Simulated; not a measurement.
**NaF(001) slab, 2 layers: phonons and vibrational spectra**

Aim: the vibrations of NaF(001) slab, 2 layers, their spectra, and whether the structure is stable.

Method: DFT PBEsol, scalar-relativistic, plane waves, PAW; PAW set soft_1.

### 1. The structure

The cell holds 4 atoms: 2 F and 2 Na. Its edges and angles: a = 3.274 Å, b = 3.274 Å, c = 15.315 Å, α = 90.0°, β = 90.0°, γ = 90.0°. Vacuum lies along c.

Coordinates:

```cif
data_structure
_symmetry_space_group_name_H-M 'P 1'
_symmetry_Int_Tables_number 1
_cell_length_a 3.2739
_cell_length_b 3.2739
_cell_length_c 15.3150
_cell_angle_alpha 90.000
_cell_angle_beta 90.000
_cell_angle_gamma 90.000
_cell_volume 164.15
loop_
_atom_site_label
_atom_site_type_symbol
_atom_site_fract_x
_atom_site_fract_y
_atom_site_fract_z
_atom_site_occupancy
F1 F 0.50000 0.50000 0.42442 1
F2 F 0.00000 0.00000 0.57558 1
Na3 Na 0.00000 0.00000 0.42442 1
Na4 Na 0.50000 0.50000 0.57558 1
```

### 2. Relaxation

Harmonic phonons are second derivatives at a point where the forces vanish, and they are wanted at zero stress, so atoms and cell are relaxed first.

The program solves this slab on a cell height of its own, 28.4 Å, in place of the one typed.

Input file input.yaml:

```yaml
crystal:
  lattice:
    - [2.315, 2.315, 0.0]
    - [-2.315, 2.315, 0.0]
    - [0.0, 0.0, 15.315]
  atoms:
    - { symbol: F, position: [0.5, 0.5, 0.424421] }
    - { symbol: F, position: [0.0, 0.0, 0.575579] }
    - { symbol: Na, position: [0.0, 0.0, 0.424421] }
    - { symbol: Na, position: [0.5, 0.5, 0.575579] }
  periodic: [true, true, false]
kpoints:
  mp_grid: { grid: [6, 6, 1] }
hamiltonian:
  xc: pbesol
  pseudopotentials: { kind: paw, paw: { folder: soft_1 }, xc_functional: pbe }
scf:
  occupations: { method: gaussian, width: 0.02 }
output:
  forces: true
  stress: true
  eigenvalues: true
  write_density: true
  write_potential: true
  elf: true
  volumetric_format: npy
relax:
  adjacent_minimum: "off"
  f_tol: 0.005
  max_steps: 80
  cell: { stress_2d_tol: 0.02 }
```

The run is started by

```
> dft run input.yaml --threads 8 --pin off --max-ram 16384MiB --backend cpu --events-out ev --progress --plain --runs-dir out
```

Numbers of over 12 decimals in the logs are rounded to 6 here.

Output:

```text
Warning: crystal.periodic: the lattice vector that does not repeat stood 0.000° off the slab's normal, 15.315 Å along it as the deck builds it. The run solves the slab on a vector along the normal, 28.430 Å long, with every atom where it was (on the deck's vector they left 13.00 Å outside them, and the widest stretch free of ions among them is 2.31 Å). A fractional position that the run reports is one of the run's ce [...]
crystal.periodic: the lattice vector that does not repeat stood 0.000° off the slab's normal, 15.315 Å along it as the deck builds it. The run solves the slab on a vector along the normal, 28.430 Å long, with every atom where it was (on the deck's vector they left 13.00 Å outside them, and the widest stretch free of ions among them is 2.31 Å). A fractional position that the run reports is one of the run's cell, which [...]
Engine: dft, aarch64-unknown-linux-gnu
Pseudopotentials: kind: paw
Pseudopotential: F, paw, valence charge 7, recommended cutoff 420 eV (normal), soft_1/F.paw
Pseudopotential: Na, paw, valence charge 9, recommended cutoff 420 eV (normal), soft_1/Na.paw
Functional definition: PBEsol
  exchange = pbesol_x
  correlation = pbesol_c
Crystal: 4 atoms, lattice volume = 304.725 Å³
Basis set: ecut = 420 eV, 6031 PW (Γ), exchange–correlation on 48×48×384 points (8 copies of the dense FFT grid, shifted against one another)
Bands: 20, of which v1, the nominal top of the filled ones, is band 16 counted from 1 (15 counted from 0)
Symmetry: 16 space group operations
Space group: P4/nmm (ITA 129), of the structure as read, at distance tolerance 6.7e-5 Å
k-points: 10 of 36
Non-local potential: F, projectors of the file, l = 0: 2, l = 1: 2, l = 2: 1
Non-local potential: Na, projectors of the file, l = 0: 3, l = 1: 2, l = 2: 1
PAW form: soft (Blöchl's): semilocal exchange-correlation on the pseudo side does not see the compensation charge
PAW frozen core: F, regenerated for the run's functional, and the local potential with it (the file was generated under x = pbe(κ = 0.804, μ = 0.219515), c = pbe(β = 0.066725))
PAW frozen core: Na, regenerated for the run's functional, and the local potential with it (the file was generated under x = pbe(κ = 0.804, μ = 0.219515), c = pbe(β = 0.066725))
PAW one-centre angular grid: F, 110 points (default); XC on 64 Gauss nodes
PAW one-centre angular grid: Na, 110 points (default); XC on 64 Gauss nodes
Initial density: superposition of atomic densities (neutral atoms: chi_scale 0, normalization atom)
Initial wavefunctions: pseudopotential atomic-orbital guess
Functional: x = pbesol(κ = 0.804, μ = 0.123457), c = pbesol(β = 0.046)
SCF iter   1: F=—  HF=-4559.878420 eV  |F-HF|=—  |Δ(HF+E_count)|=         —  Δρ=4.39e-2  dr2=6.92e0  ethr=3.10e-3  ⟨swp⟩=11.1  Hψ=1290  notcnv=0
preconditioner: auto → none  [insulator: Δε(μ)=8.782 eV  Ē_g=22.244 eV  σ=0.020 eV  W_gap=1.00  n_scr=16 (ndim 8)  ℏωp=11.3 eV  f_vac=0.748  D(μ)=0.00/eV (n_scr^D=0)  ε∞_Penn≈1.3]
SCF iter   2: F=—  HF=-4557.886172 eV  |F-HF|=—  |Δ(HF+E_count)|=    1.99e0  Δρ=3.45e-2  dr2=1.59e0  ethr=3.10e-3  ⟨swp⟩=3.8  Hψ=549  notcnv=0
SCF iter   3: F=—  HF=-4557.484757 eV  |F-HF|=—  |Δ(HF+E_count)|=   4.01e-1  Δρ=6.00e-3  dr2=1.53e-1  ethr=3.10e-3  ⟨swp⟩=2.9  Hψ=351  notcnv=0
SCF iter   4: F=—  HF=-4557.458278 eV  |F-HF|=—  |Δ(HF+E_count)|=   2.65e-2  Δρ=1.92e-3  dr2=5.75e-3  ethr=4.79e-4  ⟨swp⟩=4.4  Hψ=504  notcnv=0
SCF iter   5: F=—  HF=-4557.457226 eV  |F-HF|=—  |Δ(HF+E_count)|=   1.05e-3  Δρ=1.76e-4  dr2=5.57e-5  ethr=1.80e-5  ⟨swp⟩=3.8  Hψ=424  notcnv=0
SCF iter   6: F=—  HF=-4557.457372 eV  |F-HF|=—  |Δ(HF+E_count)|=   1.46e-4  Δρ=4.29e-5  dr2=2.49e-6  ethr=1.74e-7  ⟨swp⟩=2.0  Hψ=386  notcnv=0
iter 7 did not close the SCF: its close was put off until two iterations running show no level that it waits for move by more than its bar (scf_convergence_deferred on its scf_iter line)
SCF iter   7: F=-4557.457376 eV  HF=-4557.457376 eV  |F-HF|=1.13e-7  |Δ(HF+E_count)|=   4.28e-6  Δρ=6.65e-6  dr2=7.32e-8  ethr=3.13e-10  ⟨swp⟩=14.0  Hψ=2190  notcnv=0
SCF iter   8: F=-4557.457376 eV  HF=-4557.457376 eV  |F-HF|=1.96e-9  |Δ(HF+E_count)|=   1.38e-7  Δρ=7.08e-7  dr2=1.03e-9  ethr=2.29e-10  ⟨swp⟩=7.8  Hψ=1391  notcnv=0
SCF 1 converged in 8 iterations: F = -4557.457376 eV  dr2 = 1.03e-9
  greatest PAW one-centre occupation: 0.999 electrons in one spin orbital (limit 2), on the Na atom at site 3 (counted from 0), in its partial waves of l = 0
relax step   1: F+E_penalty+E_count = -4557.45737645 eV  Δ(F+E_penalty+E_count) = +0.000e0 eV  max|allowed force component| = 9.707e-2 eV/Å  Δτ_max = 0.0000 Å  P = -1.684 N/m  Ω = 304.725 Å³  fix = [c, alpha, beta]  reactions: c +0.000 N/m  (8 SCF iters, dr2 threshold 1.00e-7 eV, accepted)
Crystal: 4 atoms, lattice volume = 300.429 Å³
Basis set: ecut = 420 eV, 5927 PW (Γ), exchange–correlation on 48×48×384 points (8 copies of the dense FFT grid, shifted against one another)
Initial density: handed on by an earlier stage of this run
Initial wavefunctions: those handed on with the density
iter 1 solved again at ethr=6.84e-6 eV; its pass at ethr=3.10e-3 eV (dr2=2.19e-3 eV) is discarded
SCF iter   1: F=—  HF=-4557.475096 eV  |F-HF|=—  |Δ(HF+E_count)|=         —  Δρ=6.11e-4  dr2=2.25e-3  ethr=6.84e-6  ⟨swp⟩=2.5  Hψ=1235  notcnv=0
preconditioner: auto → none  [insulator: Δε(μ)=5.748 eV  Ē_g=20.001 eV  σ=0.020 eV  W_gap=1.00  n_scr=16 (ndim 8)  ℏωp=11.3 eV  f_vac=0.810  D(μ)=0.00/eV (n_scr^D=0)  ε∞_Penn≈1.3]
SCF iter   2: F=—  HF=-4557.474399 eV  |F-HF|=—  |Δ(HF+E_count)|=   6.97e-4  Δρ=3.33e-4  dr2=1.99e-4  ethr=6.84e-6  ⟨swp⟩=2.6  Hψ=318  notcnv=0
SCF iter   3: F=—  HF=-4557.474412 eV  |F-HF|=—  |Δ(HF+E_count)|=   1.28e-5  Δρ=1.35e-4  dr2=4.68e-5  ethr=6.22e-7  ⟨swp⟩=2.5  Hψ=342  notcnv=0
SCF iter   4: F=—  HF=-4557.474410 eV  |F-HF|=—  |Δ(HF+E_count)|=   1.42e-6  Δρ=4.93e-5  dr2=3.75e-6  ethr=1.46e-7  ⟨swp⟩=2.0  Hψ=306  notcnv=0
iter 5 did not close the SCF: its close was put off until two iterations running show no level that it waits for move by more than its bar (scf_convergence_deferred on its scf_iter line)
SCF iter   5: F=-4557.474414 eV  HF=-4557.474414 eV  |F-HF|=4.07e-8  |Δ(HF+E_count)|=   3.40e-6  Δρ=6.37e-6  dr2=8.24e-8  ethr=1.25e-9  ⟨swp⟩=12.7  Hψ=1837  notcnv=0
iter 6 did not close the SCF: its close was put off until two iterations running show no level that it waits for move by more than its bar (scf_convergence_deferred on its scf_iter line)
[...]
SCF iter   2: F=—  HF=-4557.491815 eV  |F-HF|=—  |Δ(HF+E_count)|=   1.19e-3  Δρ=1.02e-3  dr2=1.55e-3  ethr=1.75e-5  ⟨swp⟩=2.3  Hψ=326  notcnv=0
SCF iter   3: F=—  HF=-4557.491447 eV  |F-HF|=—  |Δ(HF+E_count)|=   3.68e-4  Δρ=2.00e-4  dr2=1.72e-4  ethr=4.85e-6  ⟨swp⟩=2.0  Hψ=287  notcnv=0
SCF iter   4: F=—  HF=-4557.491445 eV  |F-HF|=—  |Δ(HF+E_count)|=   1.76e-6  Δρ=3.15e-5  dr2=2.83e-6  ethr=5.36e-7  ⟨swp⟩=2.4  Hψ=305  notcnv=0
iter 5 did not close the SCF: its close was put off until two iterations running show no level that it waits for move by more than its bar (scf_convergence_deferred on its scf_iter line)
SCF iter   5: F=-4557.491446 eV  HF=-4557.491446 eV  |F-HF|=5.78e-8  |Δ(HF+E_count)|=   8.72e-7  Δρ=6.28e-6  dr2=5.46e-8  ethr=1.25e-9  ⟨swp⟩=15.7  Hψ=1866  notcnv=0
SCF iter   6: F=-4557.491446 eV  HF=-4557.491446 eV  |F-HF|=1.61e-9  |Δ(HF+E_count)|=   6.55e-8  Δρ=1.19e-6  dr2=1.56e-9  ethr=1.71e-10  ⟨swp⟩=7.1  Hψ=1391  notcnv=0
SCF 3 converged in 6 iterations: F = -4557.491446 eV  dr2 = 1.56e-9
relax step   3: F+E_penalty+E_count = -4557.49144606 eV  Δ(F+E_penalty+E_count) = -1.703e-2 eV  max|allowed force component| = 2.345e-2 eV/Å  Δτ_max = 0.0064 Å  P = +0.031 N/m  Ω = 290.231 Å³  energy of the carried Pulay correction = +4.485e-3 eV  fix = [c, alpha, beta]  reactions: c +0.000 N/m  (6 SCF iters, dr2 threshold 4.00e-7 eV, accepted)
[...]
relax step   4: F+E_penalty+E_count = -4557.49152010 eV  Δ(F+E_penalty+E_count) = -7.403e-5 eV  max|allowed force component| = 1.091e-2 eV/Å  Δτ_max = 0.0079 Å  P = -0.007 N/m  Ω = 290.284 Å³  energy of the carried Pulay correction = +4.468e-3 eV  fix = [c, alpha, beta]  reactions: c +0.000 N/m  (6 SCF iters, dr2 threshold 3.44e-8 eV, accepted)
[...]
relax step   5: F+E_penalty+E_count = -4557.49155260 eV  Δ(F+E_penalty+E_count) = -3.250e-5 eV  max|allowed force component| = 8.697e-4 eV/Å  Δτ_max = 0.0032 Å  P = +0.000 N/m  Ω = 290.324 Å³  energy of the carried Pulay correction = +4.455e-3 eV  fix = [c, alpha, beta]  reactions: c +0.000 N/m  (7 SCF iters, accepted)
[...]
relax step   6: F+E_penalty+E_count = -4557.48846188 eV  Δ(F+E_penalty+E_count) = +3.091e-3 eV  max|allowed force component| = 9.072e-4 eV/Å  Δτ_max = 0.0000 Å  P = -0.085 N/m  Ω = 290.324 Å³  fix = [c, alpha, beta]  reactions: c +0.000 N/m  stress off target by 8.50e-2 N/m on what of the cell is left free  SCF on the basis re-selected at this cell (its energy is not comparable with the rows above)  (8 SCF iters)
[...]
relax step   7: F+E_penalty+E_count = -4557.48870924 eV  Δ(F+E_penalty+E_count) = -2.474e-4 eV  max|allowed force component| = 1.089e-4 eV/Å  Δτ_max = 0.0006 Å  P = -0.003 N/m  Ω = 289.724 Å³  energy of the carried Pulay correction = +1.895e-4 eV  fix = [c, alpha, beta]  reactions: c +0.000 N/m  (5 SCF iters, dr2 threshold 1.19e-8 eV, accepted)
iter 1 solved again at ethr=1.01e-8 eV; its pass at ethr=3.10e-3 eV (dr2=3.22e-6 eV) is discarded
SCF iter   1: F=—  HF=-4557.488554 eV  |F-HF|=—  |Δ(HF+E_count)|=         —  Δρ=6.48e-6  dr2=2.49e-8  ethr=1.01e-8  ⟨swp⟩=6.1  Hψ=1974  notcnv=0
preconditioner: auto → none  [insulator: Δε(μ)=5.769 eV  Ē_g=20.077 eV  σ=0.020 eV  W_gap=1.00  n_scr=16 (ndim 8)  ℏωp=11.5 eV  f_vac=0.809  D(μ)=0.00/eV (n_scr^D=0)  ε∞_Penn≈1.3]
SCF iter   2: F=—  HF=-4557.488515 eV  |F-HF|=—  |Δ(HF+E_count)|=   3.85e-5  Δρ=5.17e-6  dr2=2.32e-8  ethr=7.77e-11  ⟨swp⟩=3.0  Hψ=417  notcnv=0
SCF iter   3: F=—  HF=-4557.488515 eV  |F-HF|=—  |Δ(HF+E_count)|=   1.24e-9  Δρ=1.96e-6  dr2=2.68e-9  ethr=7.25e-11  ⟨swp⟩=2.0  Hψ=280  notcnv=0
SCF iter   4: F=—  HF=-4557.488515 eV  |F-HF|=—  |Δ(HF+E_count)|=   3.40e-9  Δρ=6.92e-7  dr2=3.92e-10  ethr=8.38e-12  ⟨swp⟩=2.0  Hψ=340  notcnv=0
SCF iter   5: F=—  HF=-4557.488515 eV  |F-HF|=—  |Δ(HF+E_count)|=  3.94e-10  Δρ=3.80e-7  dr2=2.35e-10  ethr=1.22e-12  ⟨swp⟩=2.8  Hψ=335  notcnv=0
SCF iter   6: F=-4557.488515 eV  HF=-4557.488515 eV  |F-HF|=2.55e-11  |Δ(HF+E_count)|=    0.00e0  Δρ=5.14e-8  dr2=3.79e-12  ethr=1.00e-12  ⟨swp⟩=6.3  Hψ=1208  notcnv=0
SCF 8 converged in 6 iterations: F = -4557.488515 eV  dr2 = 3.79e-12
relax step   8: F+E_penalty+E_count = -4557.48851510 eV  Δ(F+E_penalty+E_count) = +1.941e-4 eV  max|allowed force component| = 9.914e-5 eV/Å  Δτ_max = 0.0000 Å  P = -0.006 N/m  Ω = 289.724 Å³  fix = [c, alpha, beta]  reactions: c +0.000 N/m  stress off target by 6.45e-3 N/m on what of the cell is left free  SCF on the basis re-selected at this cell (its energy is not comparable with the rows above)  (6 SCF iters)
basis re-selected at this cell: Δ(F+E_penalty+E_count) = +1.941e-4 eV, ΔP = -0.003 N/m vs the last step (what re-selecting the basis moved, of the pressure what is left beyond the Pulay correction that the steps carried, after the strain that the cell walked since its last selection, with what the two solves' SCF thresholds leave and, on support functions, any second-order correction that the steps lacked; it is no m [...]
WARN: The output density's exchange-correlation potential varies sharply where the density is thin. Do not read a vacuum level from v_tot or v_xc, or from such a field of the output density. On a cell that repeats whose density bears no net charge and no dipole along the vacuum's axis use v_es (v_loc + v_h of the components); under efield.dipole_correction with no amplitude use v_es + v_field, which holds any externa [...]
SCF converged after 6 iterations
Free energy (F): -4557.488515 eV
Harris-Foulkes:  -4557.488515 eV  (|F-HF|=2.55e-11)
Internal energy: -4557.488515 eV  (E = F + TS)
E sigma→0 (E₀):  -4557.488515 eV
Fermi energy:    -3.946719 eV
--- Per-component energies (eV) ---
  E_band       = -716.259230
  E_kinetic    = 623.899792
  E_local      = -55651.165123  (includes V_loc(G=0)·N_el)
  E_nonlocal   = 732.749877
  E_hartree    = 27105.343871
  E_xc         = -226.591823
  E_vxc        = -292.623377  (∫ρ·V_xc dr)
  E_paw        = -962.764603  (= ΣΔE_a)
  E_vpaw       = -339.809641  (= ΣTr[D̂ρ^β])
  E_aug_tail   = 0.001439  (compensation charges beyond the density's cutoff)
  E_ewald      = 23820.843783
  E_core_change = 0.194273  (= ΣΔE_core)
  E_smearing   = -0.000000  (= −TS)
  E_closure    = 0.000000  (closes the sum)
  Σ components = -4557.488515   (vs F -4557.488515, Δ=0.00e0)
--- Forces (eV/Å), atoms counted from 1 ---
  atom   1  F      0.00000000     0.00000000     0.00009914
  atom   2  F      0.00000000     0.00000000    -0.00009914
  atom   3  Na    -0.00000000    -0.00000000     0.00007165
  atom   4  Na    -0.00000000    -0.00000000    -0.00007165
  max |Σ_I F_I| component: 1.36e-20 eV/Å
--- 2D stress c σ (N/m, compression-positive) ---
       -0.006454       0.000000       0.000000
        0.000000      -0.006454       0.000000
        0.000000       0.000000       0.000000
  P = ½ c Tr σ = -0.0065 N/m
--- Band table (eV; the first three rows and the last of 10) ---
  k-point 0: bands = [... 12 lower, -7.0251, -7.0251, -6.8311, -6.8311, -1.0624 (-1.0625°), -0.5779 (-0.5790°), 0.3103, 0.4725]
  k-point 1: bands = [... 12 lower, -7.1195, -7.0275, -6.9924, -6.8596, -0.5536 (-0.5537°), -0.1850 (-0.1860°), 0.7436, 0.8798]
  k-point 2: bands = [... 12 lower, -7.3112, -7.0229, -7.0199, -6.9262, 0.7834 (0.7832°), 0.9700 (0.9694°), 2.0066, 2.0929]
  k-point 9: bands = [... 12 lower, -7.4499, -7.4499, -7.0801, -7.0801, 5.7314, 5.7314, 6.1096, 6.1096]
  ° read free of the cell's end (the report's vacuum.weakly_bound_levels)
--- Relaxed structure (6 steps of the walk, 6 accepted, 2 SCFs on fresh bases) ---
  F+E_penalty+E_count = -4557.48851510 eV   max|allowed force component| = 9.914e-5 eV/Å   (the final SCF, on the basis selected at the relaxed cell)
  cell:  # Å, volume = 289.7241 Å³
    - [2.257299, 2.257299, 0.0]
    - [-2.257299, 2.257299, 0.0]
    - [0.0, 0.0, 28.42996954]
  atoms:
    - { symbol: F, position: [0.5, 0.5, 0.227932] }
    - { symbol: F, position: [0, 0, 0.310760] }
    - { symbol: Na, position: [0, 0, 0.228843] }
    - { symbol: Na, position: [0.5, 0.5, 0.309849] }
```

Wall time 5.9 s (8 threads of Arm Neoverse V2, shared host); peak memory 0.62 GiB; 36 s of CPU time.

The steps of the relaxation:

```tsv
step	energy less that of the first step (eV)	largest force component (eV/Å)	volume (Å³)
1	0.0000	0.0971	304.73
2	-0.0170	0.0228	300.43
3	-0.0341	0.0234	290.23
4	-0.0341	0.0109	290.28
5	-0.0342	0.0009	290.32
6*	-0.0311	0.0009	290.32
7	-0.0313	0.0001	289.72
8*	-0.0311	0.0001	289.72
```

Relaxation steps marked * repeat the geometry before them on a plane-wave basis chosen anew for their cell, so energy and pressure can jump there.

Forces are held to the 16 operations that the run works with; a distortion that breaks them can't arise in this run.

```tsv
cell as run	before	after	change
a (Å)	3.274	3.192	-2.5 %
b (Å)	3.274	3.192	-2.5 %
```

The atoms that moved most (Å, along periodic axes as changes of fractional coordinates times the final cell, across vacuum about the mean position):

```tsv
atom	dx	dy	dz	length
F2	0.000	0.000	0.020	0.020
F1	0.000	0.000	-0.020	0.020
Na4	0.000	0.000	-0.006	0.006
Na3	0.000	0.000	0.006	0.006
```

A gap read on the k-mesh alone can miss the band edges.

Numbers from this step:

- gap on the k-mesh: 5.769 eV
- direct gap on mesh: 5.769 eV
- area per atom: 2.548 Å²

Valence density in the ac plane at fractional y = 0.000, with atoms of F and Na within 0.2 Å of it. It is the smooth field of the valence electrons, not physical close to the nuclei.

Ten steps, logarithmic in the rise over the least value, from '0' (0 e/Å³) to '9' (14 e/Å³), each cell a mean:
```
0000000000000000
0000000000000000
0000000000000000
0000000000000000
0000000000000000
0000000000000000
0000000000000000
0000000000000000
0000000000000000
0000000000000000
0000000000000000
0000000000000000
0000000000000000
0000000000000000
0000000000000000
3221000000000122
9875311000113578
4321100000001123
9974200000002479
1000000000000000
0000000000000000
0000000000000000
0000000000000000
0000000000000000
```
Columns run along a (3.2 Å), rows up along c (28.4 Å). Atoms in or near the plane, at fractional coordinates: F at (0.00, 0.31), Na at (0.00, 0.23).

Electrostatic potential energy in the ac plane at fractional y = 0.000, with atoms of F and Na within 0.2 Å of it. With pseudopotentials it is smooth inside the atoms' cores, unlike the true potential.

Values in eV, 24 rows by 16 columns, each cell a mean:
```
  0   0   0   0   0   0   0   0   0   0   0   0   0   0   0   0
  0   0   0   0   0   0   0   0   0   0   0   0   0   0   0   0
  0   0   0   0   0   0   0   0   0   0   0   0   0   0   0   0
  0   0   0   0   0   0   0   0   0   0   0   0   0   0   0   0
  0   0   0   0   0   0   0   0   0   0   0   0   0   0   0   0
  0   0   0   0   0   0   0   0   0   0   0   0   0   0   0   0
  0   0   0   0   0   0   0   0   0   0   0   0   0   0   0   0
  0   0   0   0   0   0   0   0   0   0   0   0   0   0   0   0
  0   0   0   0   0   0   0   0   0   0   0   0   0   0   0   0
  0   0   0   0   0   0   0   0   0   0   0   0   0   0   0   0
  0   0   0   0   0   0   0   0   0   0   0   0   0   0   0   0
  0   0   0   0   0   0   0   0   0   0   0   0   0   0   0   0
  0   0   0   0   0   0   0   0   0   0   0   0   0   0   0   0
  0   0   0   0   0   0   0   0   0   0   0   0   0   0   0   0
  0   0   0   0   0   0   0   0   0   0   0   0   0   0   0   0
 -3  -2  -1   0   0   0   0   0   0   0   0   0   0   0  -1  -2
-21 -21 -20 -13   0   0   0  -1   0  -1   0   0   0 -13 -20 -21
 -8  -7  -5  -3  -2  -1  -1   0   0   0  -1  -1  -2  -3  -5  -7
-21 -21 -21 -18  -7  -4  -2  -1   0  -1  -2  -4  -7 -18 -21 -21
 -5  -4  -3  -3  -2  -1  -1   0   0   0  -1  -1  -2  -3  -3  -4
  0   0   0   0   0   0   0   0   0   0   0   0   0   0   0   0
  0   0   0   0   0   0   0   0   0   0   0   0   0   0   0   0
  0   0   0   0   0   0   0   0   0   0   0   0   0   0   0   0
  0   0   0   0   0   0   0   0   0   0   0   0   0   0   0   0
```
Columns run along a (3.2 Å; values clipped at the 3rd and 97th percentile), rows up along c (28.4 Å). Atoms in or near the plane, at fractional coordinates: F at (0.00, 0.31), Na at (0.00, 0.23).

(Part 1 of 2 ends here.)

[Logs are printed without paths, hosts, clocks, repeated set-up lines and the standing remarks that a program may print on its own settings, such as how far it seeks lower states.]

[Hosts, paths, dates, database ids (printed as entryN), source tags and the programs' standing remarks are cut or masked in the printed files.]
